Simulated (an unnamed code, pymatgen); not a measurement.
# Al₂Cr: calculated diffraction lines

```cif
data_sample
_cell_length_a 4.30187
_cell_length_b 4.30187
_cell_length_c 2.78764
_cell_angle_alpha 90.0000
_cell_angle_beta 90.0000
_cell_angle_gamma 120.0000
_space_group_name_H-M_alt 'P6/mmm'
_space_group_IT_number 191
loop_
_space_group_symop_operation_xyz
  'x,y,z'
  '-x,-y,-z'
  'x-y,x,z'
  '-x+y,-x,-z'
  '-y,x-y,z'
  'y,-x+y,-z'
  '-x,-y,z'
  'x,y,-z'
  '-x+y,-x,z'
  'x-y,x,-z'
  'y,-x+y,z'
  '-y,x-y,-z'
  '-y,-x,-z'
  'y,x,z'
  '-x,-x+y,-z'
  'x,x-y,z'
  '-x+y,y,-z'
  'x-y,-y,z'
  'y,x,-z'
  '-y,-x,z'
  'x,x-y,-z'
  '-x,-x+y,z'
  'x-y,-y,-z'
  '-x+y,y,z'
loop_
_atom_site_label
_atom_site_type_symbol
_atom_site_fract_x
_atom_site_fract_y
_atom_site_fract_z
_atom_site_occupancy
  Cr1 Cr 0.000000 0.000000 0.000000 1
  Al1 Al 0.666667 0.333333 0.500000 1
```

The structure is made up (other elements in a known structure type) and was relaxed with DFT (PBE) in that symmetry; it need not be stable.

Q: Which lines appear with Cu Kα1 X-rays, λ = 1.54056 Å between 10° and 150°, and how strong are they (lines of intensity 0.1 or more; isotropic B of 1.63 Å² (Cr) and 1.65 Å² (Al))?

| 2θ (°) | d (Å) | I | hkl |
| --- | --- | --- | --- |
| 23.865 | 3.7255 | 26.1 | 100 |
| 40.377 | 2.2320 | 100.0 | 101 |
| 41.969 | 2.1509 | 78.3 | 110 |
| 48.852 | 1.8628 | 2.6 | 200 |
| 59.648 | 1.5488 | 24.2 | 201 |
| 66.327 | 1.4081 | 1.4 | 210 |
| 67.097 | 1.3938 | 4.6 | 002 |
| 72.321 | 1.3054 | 1.0 | 102 |
| 75.593 | 1.2569 | 19.1 | 211 |
| 76.672 | 1.2418 | 8.3 | 300 |
| 82.375 | 1.1697 | 12.7 | 112 |
| 87.295 | 1.1160 | 0.5 | 202 |
| 91.488 | 1.0755 | 4.4 | 220 |
| 96.400 | 1.0333 | 0.3 | 310 |
| 102.081 | 0.9906 | 0.6 | 212 |
| 105.317 | 0.9689 | 6.7 | 311 |
| 111.589 | 0.9314 | 0.1 | 400 |
| 112.352 | 0.9272 | 5.5 | 302 |
| 117.377 | 0.9016 | 2.9 | 103 |
| 121.376 | 0.8834 | 2.9 | 401 |
| 128.641 | 0.8547 | 0.3 | 320 |
| 129.553 | 0.8515 | 5.2 | 222 |
| 135.753 | 0.8315 | 3.0 | 203 |
| 136.243 | 0.8301 | 0.6 | 312 |
| 141.000 | 0.8171 | 6.5 | 321 |
| 142.697 | 0.8130 | 6.0 | 410 |

The strongest lines are 101 at 40.38°, 110 at 41.97° and 100 at 23.86°. Calculated with pymatgen: kinematic powder X-ray diffraction, neutral independent atoms without anomalous dispersion, Lorentz-polarisation factor of an unpolarised beam without monochromator.

Intensity goes as |F|² × multiplicity × Lorentz-polarisation factor, with F = Σ f exp(−B s²) × Σ exp 2πi(hx + ky + lz) over the elements, s = sin θ/λ (f in electrons):

| hkl | s (Å⁻¹) | Cr: f·T × phase sum | Al: f·T × phase sum | abs F | m | LP | I |
| --- | --- | --- | --- | --- | --- | --- | --- |
| 101 | 0.224 | 16.05 × (1.00) | 8.09 × (1.00) | 24.1 | 12 | 14.1 | 100.0 |
| 112 | 0.427 | 8.68 × (1.00) | 4.82 × (2.00) | 18.3 | 12 | 3.1 | 12.7 |
| 100 | 0.134 | 20.00 × (1.00) | 10.10 × (-1.00) | 9.9 | 6 | 43.9 | 26.1 |

For 101, |F| is 75 % of what all atoms in phase would give; for 100 it is 25 %.

Q: Which lines appear with neutrons of λ = 1.5402 Å between 0° and 120°, and how strong are they (lines of intensity 0.1 or more; isotropic B of 0.59 Å² (Cr) and 0.78 Å² (Al))?

```csv
2θ (°),d (Å),I,hkl
23.859,3.7255,0.1,100
32.074,2.7876,5.3,001
40.367,2.2320,97.8,101
41.959,2.1509,100.0,110
53.772,1.7029,11.5,111
59.633,1.5488,47.3,201
67.079,1.3938,14.1,002
75.572,1.2569,63.5,211
76.651,1.2418,34.0,300
82.352,1.1697,61.1,112
85.512,1.1344,5.0,301
91.460,1.0755,26.5,220
100.260,1.0034,4.0,221
102.048,0.9906,0.1,212
105.282,0.9689,42.5,311
111.944,0.9292,0.6,003
112.312,0.9272,44.5,302
117.333,0.9016,20.3,103
```

The strongest lines are 110 at 41.96°, 101 at 40.37° and 211 at 75.57°. These are simulated lines (pymatgen; kinematic powder neutron diffraction, constant wavelength, bound coherent scattering lengths of natural elements, Lorentz factor 1/(sin² θ cos θ), nuclear scattering alone).

Intensity goes as |F|² × multiplicity × Lorentz factor, with F = Σ b exp(−B s²) × Σ exp 2πi(hx + ky + lz) over the elements, s = sin θ/λ (b in fm):

| hkl | s (Å⁻¹) | Cr: b·T × phase sum | Al: b·T × phase sum | abs F | m | L | I |
| --- | --- | --- | --- | --- | --- | --- | --- |
| 110 | 0.232 | 3.52 × (1.00) | 3.31 × (2.00) | 10.1 | 6 | 8.4 | 100.0 |
| 112 | 0.427 | 3.26 × (1.00) | 2.99 × (2.00) | 9.2 | 12 | 3.1 | 61.1 |
| 002 | 0.359 | 3.37 × (1.00) | 3.12 × (2.00) | 9.6 | 2 | 3.9 | 14.1 |

For 110, |F| is 100 % of what all atoms in phase would give; for 112 it is 100 %.

Scattering powers: Cr Z = 24, b = 3.635 fm and Al Z = 13, b = 3.449 fm.

Run times and hardware (Al2Cr), all on 4 threads of Arm Neoverse V1, shared host:

| program | run | level | atoms | k-mesh | cutoff | wall time |
| --- | --- | --- | --- | --- | --- | --- |
| pymatgen | X-ray powder pattern | – | – | – | – | 1.9 s |
| pymatgen | neutron powder pattern | – | – | – | – | 1.9 s |
| unnamed code | cell relaxation | PBE, spin-polarised | 3 | 9×9×7 | 420 eV | 16 s |

[Logs are printed without paths, hosts, clocks, repeated set-up lines and the standing remarks that a program may print on its own settings, such as how far it seeks lower states.]

[A formula made up here can match a known compound.]
